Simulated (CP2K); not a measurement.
# Inner-shell spectrum of ethynylacetonitrile

Aim: the absorption lines of gas-phase ethynylacetonitrile (C K and N K edges), atom by atom, and how they depend on functional, basis and the core-level correction.

Main program and level: CP2K 2026.2; linear-response TDDFT with core-valence separation, all-electron GAPW.

## 1. The structure

Bond lengths: C1–C2 1.201 Å, C2–C3 1.472 Å, C3–C4 1.471 Å, C4–N5 1.162 Å, C1–H6 1.066 Å, C3–H7 1.096 Å, C3–H8 1.096 Å. Angles: C1–C2–C3 179.8°, C2–C1–H6 179.7°, C2–C3–C4 113.9°, C2–C3–H7 109.1°, C2–C3–H8 109.1°, C4–C3–H7 109.1°, C4–C3–H8 109.1°, H7–C3–H8 106.4°, C3–C4–N5 178.9°.

## 2. Geometry

The start structure is a rough guess, built from the bonding pattern.

The input, run.inp:

```
&GLOBAL
  PROJECT mol
  RUN_TYPE GEO_OPT
  PRINT_LEVEL LOW
  PREFERRED_DIAG_LIBRARY SCALAPACK
&END GLOBAL
&MOTION
  &GEO_OPT
    OPTIMIZER BFGS
    MAX_ITER 60
    MAX_FORCE 6.0E-4
    MAX_DR 6.0E-3
    RMS_DR 3.0E-3
  &END GEO_OPT
&END MOTION
&FORCE_EVAL
  &DFT
    BASIS_SET_FILE_NAME BASIS_MOLOPT_UZH
    POTENTIAL_FILE_NAME POTENTIAL_UZH
    CHARGE 0
    &MGRID
      CUTOFF 320
      REL_CUTOFF 40
    &END MGRID
    &SCF
      EPS_SCF 1.0E-6
      MAX_SCF 60
    &END SCF
    &XC
      &XC_FUNCTIONAL PBE
      &END XC_FUNCTIONAL
    &END XC
  &END DFT
  &SUBSYS
    &CELL
      ABC 13 13 13
      PERIODIC XYZ
    &END CELL
    &TOPOLOGY
      &CENTER_COORDINATES
      &END CENTER_COORDINATES
    &END TOPOLOGY
    &COORD
      C     1.978700   -0.016800   -0.383900
      C     0.827300   -0.187100   -0.086400
      C    -0.582400   -0.401100    0.280100
      C    -1.456200    0.743700   -0.018400
      N    -2.163900    1.636200   -0.245900
      H     2.999500    0.139500   -0.649900
      H    -0.643800   -0.628600    1.350800
      H    -0.959300   -1.285800   -0.246400
    &END COORD
    &KIND C
      BASIS_SET TZV2P-MOLOPT-PBE-GTH-q4
      POTENTIAL GTH-PBE-q4
    &END KIND
    &KIND N
      BASIS_SET TZV2P-MOLOPT-PBE-GTH-q5
      POTENTIAL GTH-PBE-q5
    &END KIND
    &KIND H
      BASIS_SET TZV2P-MOLOPT-PBE-GTH-q1
      POTENTIAL GTH-PBE-q1
    &END KIND
  &END SUBSYS
&END FORCE_EVAL
```

Command:

```sh
$ OMP_NUM_THREADS=2 cp2k.psmp -i run.inp -o run.out
```

Numbers of over 12 decimals in the logs are rounded to 6 here.

The program printed:

```text
 [... set-up and first SCF ...]
    16 DIIS/Diag.  0.58E-06    1.2     0.00000056       -34.3692121083 -1.30E-11
  *** SCF run converged in    16 steps ***
  Electronic density on regular grids:        -24.0000000001       -0.0000000001
  Core density on regular grids:               23.9999999983       -0.0000000017
  Total charge density on r-space grids:       -0.0000000018
  Total charge density g-space grids:          -0.0000000018
  Overlap energy of the core charge distribution:               2.23155e-05
[...]
Total charge density on r-space grids:       -0.0000000015
  Total charge density g-space grids:          -0.0000000015
  Overlap energy of the core charge distribution:               1.98141e-05
  Self energy of the core charge distribution:                -82.393288
  Core Hamiltonian energy:                                     25.081588
  Hartree energy:                                              33.302311
  Exchange-correlation energy:                                -10.360329
  Total energy:                                               -34.369699
 ENERGY| Total FORCE_EVAL ( QS ) energy [hartree]            -34.369699
```

Run time: 3.7 min. Hardware: 2 threads of Arm Neoverse V2, shared host; peak memory 1.1 GiB; 6.1 min of CPU time.

The optimisation converged. Bond lengths (Å): C1–C2 1.209, C2–C3 1.462, C3–C4 1.468, C4–N5 1.163, C–H 1.070 to 1.103.

## 3. C K edge, PBEh(45%), aug-cc-pVDZ

One atom of each bonding pattern is excited: C1 (bonded to C and H), C2 (bonded to 2 C), C3 (bonded to 2 C and 2 H) and C4 (bonded to C and N).

The input, run.inp:

```
&GLOBAL
  PROJECT mol
  RUN_TYPE ENERGY
  PRINT_LEVEL LOW
  PREFERRED_DIAG_LIBRARY SCALAPACK
&END GLOBAL
&FORCE_EVAL
  &DFT
    BASIS_SET_FILE_NAME EMSL_BASIS_SETS
    POTENTIAL_FILE_NAME POTENTIAL
    AUTO_BASIS RI_XAS MEDIUM
    CHARGE 0
    &MGRID
      CUTOFF 300
      REL_CUTOFF 50
      NGRIDS 5
    &END MGRID
    &QS
      METHOD GAPW
    &END QS
    &POISSON
      PERIODIC NONE
      PSOLVER WAVELET
    &END POISSON
    &SCF
      SCF_GUESS ATOMIC
      EPS_SCF 1.0E-07
      MAX_SCF 60
    &END SCF
    &XC
      &XC_FUNCTIONAL
        &HYB_GGA_XC_PBEH
          _BETA 0.45
        &END HYB_GGA_XC_PBEH
      &END XC_FUNCTIONAL
      &HF
        FRACTION 0.45
        &MEMORY
          MAX_MEMORY 4800
        &END MEMORY
      &END HF
    &END XC
    &XAS_TDP
      &DONOR_STATES
        DEFINE_EXCITED BY_INDEX
        ATOM_LIST 1 2 3 4
        STATE_TYPES 1s 1s 1s 1s
        N_SEARCH 5
        LOCALIZE
      &END DONOR_STATES
      TAMM_DANCOFF T
      N_EXCITED 30
      GRID C 150 200
      &KERNEL
        RI_REGION 3
        &XC_FUNCTIONAL
          &HYB_GGA_XC_PBEH
            _BETA 0.45
          &END HYB_GGA_XC_PBEH
        &END XC_FUNCTIONAL
        &EXACT_EXCHANGE
          FRACTION 0.45
        &END EXACT_EXCHANGE
      &END KERNEL
    &END XAS_TDP
    &LOCALIZE
    &END LOCALIZE
  &END DFT
  &SUBSYS
    &CELL
      ABC 14 14 14
      PERIODIC NONE
    &END CELL
    &TOPOLOGY
      &CENTER_COORDINATES
      &END CENTER_COORDINATES
    &END TOPOLOGY
    &COORD
      C     1.984150   -0.006667   -0.374647
      C     0.822695   -0.177981   -0.085699
      C    -0.574829   -0.403512    0.279670
      C    -1.452613    0.730340   -0.034559
      N    -2.169333    1.614804   -0.272267
      H     3.010281    0.150511   -0.634157
      H    -0.655247   -0.611846    1.359680
      H    -0.965105   -1.295647   -0.238020
    &END COORD
    &KIND C
      BASIS_SET aug-cc-pVDZ
      POTENTIAL ALL
    &END KIND
    &KIND N
      BASIS_SET aug-cc-pVDZ
      POTENTIAL ALL
    &END KIND
    &KIND H
      BASIS_SET aug-cc-pVDZ
      POTENTIAL ALL
    &END KIND
  &END SUBSYS
&END FORCE_EVAL
```

The program printed:

```text
[banner, memory and clock lines left out]
 [... set-up lines ...]
 [... banner ...]
 TOTAL NUMBERS AND MAXIMUM NUMBERS
  Total number of            - Atomic kinds:                                   3
                             - Atoms:                                          8
                             - Shell sets:                                    55
                             - Shells:                                        60
                             - Primitive Cartesian functions:                106
                             - Cartesian basis functions:                    152
                             - Spherical basis functions:                    142
  Maximum angular momentum of the orbital basis functions:                     2
 SCF PARAMETERS         Density guess:                                    ATOMIC
                        max_scf:                                              60
                        max_scf_history:                                       0
                        max_diis:                                              4
                        eps_scf:                                        1.00E-07
                        eps_scf_history:                                0.00E+00
                        eps_diis:                                       1.00E-01
                        eps_eigval:                                     1.00E-05
                        level_shift [a.u.]:                             0.000000
                        Mixing method:                           DIRECT_P_MIXING
                        No outer SCF
 Extrapolation method: initial_guess
 Number of electrons:                                                         34
 Number of occupied orbitals:                                                 17
 Number of molecular orbitals:                                                17
 Number of orbital functions:                                                142
 Number of independent orbital functions:                                    142
 SCF WAVEFUNCTION OPTIMIZATION
  Step     Update method      Time    Convergence         Total energy    Change
     1 P_Mix/Diag. 0.40E+00    7.4     1.85097645      -209.7308553013 -2.10E+02
     2 P_Mix/Diag. 0.40E+00    2.7     1.09610188      -209.1478824444  5.83E-01
     3 P_Mix/Diag. 0.40E+00    2.7     0.65568878      -208.8949721657  2.53E-01
     4 P_Mix/Diag. 0.40E+00    2.7     0.39266689      -208.7802626491  1.15E-01
     5 P_Mix/Diag. 0.40E+00    2.8     0.23518394      -208.7252759318  5.50E-02
     6 P_Mix/Diag. 0.40E+00    2.7     0.14066050      -208.6974376899  2.78E-02
     7 P_Mix/Diag. 0.40E+00    2.7     0.08393392      -208.6826580607  1.48E-02
     8 DIIS/Diag.  0.24E-02    2.6     0.04902330      -208.6745114390  8.15E-03
     9 DIIS/Diag.  0.41E-03    2.6     0.00043175      -208.6633938888  1.11E-02
    10 DIIS/Diag.  0.18E-03    2.6     0.00038248      -208.6633941601 -2.71E-07
    11 DIIS/Diag.  0.15E-03    2.7     0.00015002      -208.6633941931 -3.30E-08
    12 DIIS/Diag.  0.65E-04    2.6     0.00005330      -208.6633942096 -1.64E-08
    13 DIIS/Diag.  0.18E-04    2.7     0.00000661      -208.6633942118 -2.29E-09
    14 DIIS/Diag.  0.14E-05    2.7     0.00000085      -208.6633942120 -1.32E-10
    15 DIIS/Diag.  0.10E-05    2.7     0.00000070      -208.6633942120 -1.17E-12
    16 DIIS/Diag.  0.62E-06    2.7     0.00000030      -208.6633942120 -4.55E-13
    17 DIIS/Diag.  0.13E-06    2.6     0.00000006      -208.6633942120 -1.71E-13
  *** SCF run converged in    17 steps ***
  Electronic density on regular grids:        -24.6929761828        9.3070238172
  Core density on regular grids:               34.0000000000       -0.0000000000
  Hard and soft densities (Lebedev):         -170.7711764584     -161.4641523251
  Total Rho_soft + Rho1_hard - Rho1_soft      -34.0000003161
  Total charge density (r-space):              -0.0000003161
  Total Rho_soft + Rho0_soft (g-space):        -0.0000003629
  Overlap energy of the core charge distribution:               8.40302e-05
  Self energy of the core charge distribution:               -168.481985
  Core Hamiltonian energy:                                    -35.757639
  Hartree energy:                                              66.174628
  Exchange-correlation energy:                                 -6.376045
  Hartree-Fock Exchange energy:                               -12.713282
  GAPW| Exc from hard and soft atomic rho1:                   -10.226330
  GAPW| local Eh = 1 center integrals:                        -41.282825
  Total energy:                                              -208.663394
  !===========================================================================!
  !                              XAS TDP                                      !
  !    Starting TDDFPT driven X-rays absorption spectroscopy calculations     !
  !===========================================================================!
  # Create and initialize the XAS_TDP environment
 LOCALIZE| The spread relative to a set of orbitals is computed
 LOCALIZE| Orbitals to be localized: Those with index between          1 and        5
 LOCALIZE| Spread defined by the Berry phase operator
 LOCALIZE| Optimal unitary transformation generated by Jacobi algorithm
  XAS_TDP| Reference calculation: Restricted Closed-Shell Kohn-Sham
  XAS_TDP| Tamm-Dancoff Approximation (TDA): On
  XAS_TDP| Transition Dipole Representation: VELOCITY
  XAS_TDP| EPS_PGF_XAS: 1.0E-05 (= EPS_PGF_ORB)
  XAS_TDP| EPS_FILTER: 1.0E-10
  XAS_TDP| Radial Grid(s) Info: Kind,  na,  nr
                                   C, 150, 200
  XAS_TDP| RI Region's Radius:  3.00 Ang
  XAS_TDP| XC Kernel Functional(s) used for the kernel:
 [... set-up lines ...]
  XAS_TDP| Exact Exchange Kernel: Yes
  EXACT_EXCHANGE| Scale: 0.450
  EXACT_EXCHANGE| Potential : Coulomb
  EXACT_EXCHANGE| EPS_SCREENING: 1.0E-08
  XAS_TDP| Overlap matrix occupation:  1.00
  # Localizing core orbitals for better identification
    Spread Functional     sum_in -w_i ln(|z_in|^2)    sum_in w_i(1-|z_in|^2)
                          sum_in w_i(1-|z_in|^2)/n
    Initial Spread (Berry) :                 0.5936944626        0.5928473293
                                             0.1185694659
    Localization by iterative Jacobi rotation
    Localization  for spin   1 converged in      2 iterations
    Spread Functional     sum_in -w_i ln(|z_in|^2)    sum_in w_i(1-|z_in|^2)
                          sum_in w_i(1-|z_in|^2)/n
    Total Spread (Berry) :                   0.4647633243        0.4643517120
                                             0.0928703424
  # Diagonalize localized MOs wrt the KS matrix in the subspace of each excited
    atom for better donor state identification.
  # Assign the relevant subset of the    5  lowest energy MOs to excited atoms
                    Associated    Associated        Distance to   MO spread (Ang^2)
  Spin  MO index    atom index     atom kind    MO center (Ang)   -w_i ln(|z_ij|^2)
     1         2             3             C          6.478E-05           2.757E-02
     1         3             4             C          2.398E-05           2.759E-02
     1         4             2             C          5.713E-06           2.758E-02
     1         5             1             C          3.183E-05           2.758E-02
  # Integrating the xc kernel on the atomic grids ...
      Excited atom, natoms in RI_REGION:
                 1                    4
                 2                    7
                 3                    7
                 4                    6
  # Computing the RI 3-center Coulomb integrals ...
  # Computing the RI 3-center Exchange integrals for batch    1(/   2) of 2 atoms of kind: C
  # Start of calculations for donor state of type 1s for atom   2 of kind C
    The following localized MO(s) have been associated with the donor state(s)
    based on the overlap with the components of a minimal STO basis:
                                             Spin   MO index     overlap(sum)
                                                1          4          0.98440
    The next best overlap for spin 1 is 0.00000 for MO with index    1
    Mulliken population analysis retricted to the associated MO(s) yields:
                                                  Spin  MO index     charge
                                                     1         4      0.983
    Calculations done:
    First singlet XAS excitation energy (eV):                282.359445
  # Start of calculations for donor state of type 1s for atom   3 of kind C
    The following localized MO(s) have been associated with the donor state(s)
    based on the overlap with the components of a minimal STO basis:
                                             Spin   MO index     overlap(sum)
                                                1          2          0.98909
    The next best overlap for spin 1 is 0.00000 for MO with index    1
    Mulliken population analysis retricted to the associated MO(s) yields:
                                                  Spin  MO index     charge
                                                     1         2      0.989
    Calculations done:
    First singlet XAS excitation energy (eV):                285.451041
  # Computing the RI 3-center Exchange integrals for batch    2(/   2) of 2 atoms of kind: C
  # Start of calculations for donor state of type 1s for atom   1 of kind C
    The following localized MO(s) have been associated with the donor state(s)
    based on the overlap with the components of a minimal STO basis:
                                             Spin   MO index     overlap(sum)
                                                1          5          0.98144
    The next best overlap for spin 1 is 0.00000 for MO with index    1
    Mulliken population analysis retricted to the associated MO(s) yields:
                                                  Spin  MO index     charge
                                                     1         5      0.980
    Calculations done:
    First singlet XAS excitation energy (eV):                282.037481
  # Start of calculations for donor state of type 1s for atom   4 of kind C
    The following localized MO(s) have been associated with the donor state(s)
    based on the overlap with the components of a minimal STO basis:
                                             Spin   MO index     overlap(sum)
                                                1          3          0.99592
    The next best overlap for spin 1 is 0.00000 for MO with index    1
    Mulliken population analysis retricted to the associated MO(s) yields:
                                                  Spin  MO index     charge
                                                     1         3      0.996
    Calculations done:
    First singlet XAS excitation energy (eV):                282.594973
  !===========================================================================!
  !     End of TDDFPT driven X-rays absorption spectroscopy calculations      !
  !===========================================================================!
 ENERGY| Total FORCE_EVAL ( QS ) energy [hartree]           -208.663394
```

The job ended after 68 s (2 threads; peak memory 1.8 GiB; 1.9 min of CPU time).

142 basis functions. The leading line of an atom is its first one with 35 % of the strongest within 2.5 eV of its lowest line over the strength cut. The first lines with a strength over 0.0015, states within 0.01 eV together:

```csv
atom,energy (eV),states,"strength, one atom"
C1 (bonded to C and H),282.04,1,0.0488
,282.21,1,0.0479
,284.63,1,0.0037
,285.01,1,0.0068
,285.82,1,0.0038
,286.01,1,0.0035
,286.04,1,0.0025
C2 (bonded to 2 C),282.36,1,0.0489
,282.43,1,0.0510
,285.50,1,0.0100
,286.65,1,0.0034
,288.21,1,0.0032
,288.29,1,0.0016
,288.62,1,0.0021
C3 (bonded to 2 C and 2 H),285.45,1,0.0079
,285.52,1,0.0127
,286.03,1,0.0019
,286.45,1,0.0107
,287.30,1,0.0136
,287.50,1,0.0083
,287.69,1,0.0121
C4 (bonded to C and N),282.60,1,0.0547
,282.67,1,0.0562
,285.26,1,0.0018
,285.94,1,0.0087
,287.43,1,0.0024
,288.12,1,0.0042
,290.54,1,0.0031
```

On this uncorrected scale the thresholds (GW2X ionisation energy less its shift, from the run below) lie at C1 286.6, C2 287.0, C3 288.4 and C4 287.6 eV; lines above them are discretised continuum.

Broadened with Gaussians of full width 0.5 eV, alike atoms added (oscillator strength per eV; rows of zeros left out):

```csv
E (eV),sum,C1,C2,C3
281.50,0.004,0.004,0.000,0.000
281.75,0.048,0.045,0.002,0.000
282.00,0.181,0.144,0.034,0.000
282.25,0.333,0.144,0.147,0.000
282.50,0.378,0.045,0.164,0.000
282.75,0.230,0.004,0.048,0.000
283.00,0.053,0.000,0.004,0.000
283.25,0.004,0.000,0.000,0.000
284.25,0.001,0.001,0.000,0.000
284.50,0.007,0.007,0.000,0.000
284.75,0.014,0.012,0.002,0.000
285.00,0.021,0.014,0.002,0.003
285.25,0.040,0.007,0.010,0.020
285.50,0.066,0.004,0.020,0.038
285.75,0.057,0.012,0.013,0.020
286.00,0.049,0.019,0.005,0.008
286.25,0.043,0.017,0.004,0.015
286.50,0.039,0.009,0.007,0.020
286.75,0.027,0.008,0.006,0.009
287.00,0.031,0.012,0.002,0.011
287.25,0.053,0.011,0.002,0.035
287.50,0.064,0.008,0.003,0.048
287.75,0.056,0.006,0.002,0.043
288.00,0.052,0.002,0.005,0.035
288.25,0.042,0.001,0.010,0.024
288.50,0.029,0.001,0.009,0.017
288.75,0.046,0.002,0.012,0.030
289.00,0.064,0.003,0.015,0.044
289.25,0.061,0.004,0.009,0.045
289.50,0.082,0.004,0.005,0.069
289.75,0.081,0.005,0.005,0.069
290.00,0.048,0.007,0.004,0.036
290.25,0.027,0.006,0.004,0.014
290.50,0.038,0.002,0.009,0.020
290.75,0.044,0.004,0.014,0.019
291.00,0.046,0.008,0.017,0.010
291.25,0.047,0.008,0.017,0.006
291.50,0.037,0.013,0.008,0.007
291.75,0.034,0.018,0.010,0.004
292.00,0.035,0.008,0.015,0.004
292.25,0.048,0.005,0.010,0.015
```

(Continued in part 2 of 3.)

[Banner, clock and machine lines of the logs are left out without a mark of their own.]

[Logs are printed without paths, hosts, clocks, repeated set-up lines and the standing remarks that a program may print on its own settings, such as how far it seeks lower states.]

[Hosts, paths, dates, database ids (printed as entryN), source tags and the programs' standing remarks are cut or masked in the printed files.]
